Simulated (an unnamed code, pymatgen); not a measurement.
# Zn3Pb, a series: strain component xz (engineering shear)

Space group P6_3/mmc (no. 194), a = 6.6254 Å, c = 4.1672 Å.

| site | atom | x | y | z |
| --- | --- | --- | --- | --- |
| 2d | Pb | 1/3 | 2/3 | 3/4 |
| 6h | Zn | 0.1381 | 0.2761 | 1/4 |

A made-up structure: cell and coordinates come from a r2SCAN relaxation of a made-up starting structure.

The pattern is calculated, not measured: kinematic powder X-ray diffraction, neutral independent atoms without anomalous dispersion, Lorentz-polarisation factor of an unpolarised beam without monochromator (pymatgen; isotropic B of 0.7 Å² (Pb) and 1.04 Å² (Zn)).

Radiation: Mo Kα (mean) X-rays, λ = 0.71073 Å; lines of intensity 0.5 or more. The frame has x along a, y in the ab plane and z along c*. The series: strain component xz (engineering shear), fractional coordinates held.

Lines within 0.002° are merged and each list is scaled to its strongest, cut at its first lines and, in the strained lists, at 1. Unstrained pattern:

```
2θ (°)   d (Å)      I  hkl
 7.102  5.7378    1.3  100
12.100  3.3718   41.4  101
12.316  3.3127   24.3  110
14.231  2.8689   27.1  200
17.298  2.3630  100.0  201
18.862  2.1687   15.3  210
19.640  2.0836   17.5  002
21.290  1.9238    6.9  211
21.416  1.9126    3.5  300
23.248  1.7637    9.3  112
23.593  1.7383    6.0  301
24.337  1.6859   11.6  202
24.778  1.6564   17.4  220
25.807  1.5914    1.5  310
27.362  1.5025    9.7  212
27.659  1.4867   16.7  311
28.687  1.4344    2.9  400
29.217  1.4090    2.9  302
30.378  1.3563   10.7  401
30.522  1.3501    3.3  103
31.814  1.2966   14.8  222
32.638  1.2647    1.4  312
```

Strain -0.005: cell a = 6.6254 Å, b = 6.6254 Å, c = 4.1672 Å, α = 89.86°, β = 90.29°, γ = 120.00°; space group C2/c.

```csv
2θ (°),I,hkl
7.102,3.9,"010, 100"
12.075,41.4,"1 0 -1, 1 -1 -1"
12.100,41.2,"0 1 -1, 011"
12.125,41.0,101
12.316,72.4,"110, 2 -1 0"
14.231,80.7,"020, 200"
17.263,100.0,"2 0 -1, 2 -2 -1"
17.298,99.4,"0 2 -1, 021"
17.334,98.9,201
18.862,45.5,"120, 210, 3 -1 0"
19.640,52.1,002
21.247,3.4,"3 -1 -1, 3 -2 -1"
21.261,3.4,"2 1 -1, 2 -3 -1"
21.276,3.4,"1 2 -1, 1 -3 -1"
21.305,3.4,"1 -3 1, 121"
21.319,3.4,"2 -3 1, 211"
21.334,3.4,3 -1 1
21.416,10.3,"030, 300"
23.195,4.6,2 -1 -2
23.221,9.3,"1 1 -2, 1 -2 -2"
23.274,9.2,"1 -2 2, 112"
23.301,4.6,2 -1 2
23.554,6.0,"3 0 -1, 3 -3 -1"
23.593,5.9,"0 3 -1, 031"
23.633,5.9,"3 -3 1, 301"
24.286,11.6,"2 0 -2, 2 -2 -2"
```

Strain -0.02: cell a = 6.6257 Å, b = 6.6255 Å, c = 4.1674 Å, α = 89.43°, β = 91.15°, γ = 120.00°; space group C2/c.

```tsv
2θ (°)	I	hkl
7.102	3.9	010, 100, 1 -1 0
12.001	41.3	1 0 -1
12.101	40.5	0 1 -1, 011
12.201	39.7	101
12.317	71.2	110, 1 -2 0, 2 -1 0
14.231	79.3	020, 200, 2 -2 0
17.159	100.0	2 0 -1, 2 -2 -1
17.299	97.8	0 2 -1, 021
17.441	95.6	201, 2 -2 1
18.863	44.7	120, 210, 2 -3 0
19.643	51.2	002
21.119	3.4	3 -1 -1
21.176	3.4	2 1 -1, 2 -3 -1
21.233	3.4	1 2 -1, 1 -3 -1
21.349	3.3	121
21.407	3.3	211, 2 -3 1
21.416	10.1	030, 300, 3 -3 0
21.466	3.3	3 -1 1
23.038	4.7	2 -1 -2
23.144	9.2	1 1 -2, 1 -2 -2
23.356	8.9	1 -2 2, 112
23.438	6.0	3 0 -1, 3 -3 -1
23.463	4.4	2 -1 2
23.594	5.8	0 3 -1, 031
23.753	5.7	301
24.136	11.6	2 0 -2, 2 -2 -2
```

At strain -0.02, 201 at 17.298° splits into 17.159° (2 0 -1+2 -2 -1), 17.299° (0 2 -1+021) and 17.441° (201+2 -2 1); 101 at 12.100° splits into 12.001° (1 0 -1), 12.101° (0 1 -1+011) and 12.201° (101); 200 at 14.231° hardly moves; 110 at 12.316° hardly moves. The symmetry falls from P6_3/mmc to C2/c. A line shifts by Δ(2θ) = −2 tan θ Δd/d, more at high angle for equal Δd/d.

**Question.** Another member of the series gives these lines. What strain (same component and sign)?

```tsv
2θ (°)	I
7.102	3.9
12.050	41.3
12.100	40.9
12.150	40.5
12.316	72.0
14.231	80.2
17.228	100.0
17.299	98.9
17.369	97.8
18.862	45.3
19.641	51.8
21.204	3.4
21.233	3.4
21.261	3.4
21.319	3.4
21.348	3.4
21.377	3.4
21.416	10.3
```

The line 3 -1 1 stands at 21.334° for -0.005 and 21.466° for -0.02. Here it is at 21.377°, which interpolates to -0.0099. Strain -0.01; cell a = 6.6255 Å, b = 6.6254 Å, c = 4.1673 Å, α = 89.71°, β = 90.57°, γ = 120.00°.

Measured cost of this study's runs, whether or not they are used above (Zn3Pb), all on 4 threads of AMD EPYC 7R13 (Zen 3), shared host:

| program | run | level | atoms | k-mesh | cutoff | runs | wall time |
| --- | --- | --- | --- | --- | --- | --- | --- |
| pymatgen | X-ray powder pattern | – | – | – | – | 4 | 1.4 to 1.7 s each |
| unnamed code | cell relaxation | r2SCAN | 8 | 6×6×6 | 500 eV | 1 | 72 s |

[Logs are printed without paths, hosts, clocks, repeated set-up lines and the standing remarks that a program may print on its own settings, such as how far it seeks lower states.]

[A formula made up here can match a known compound.]
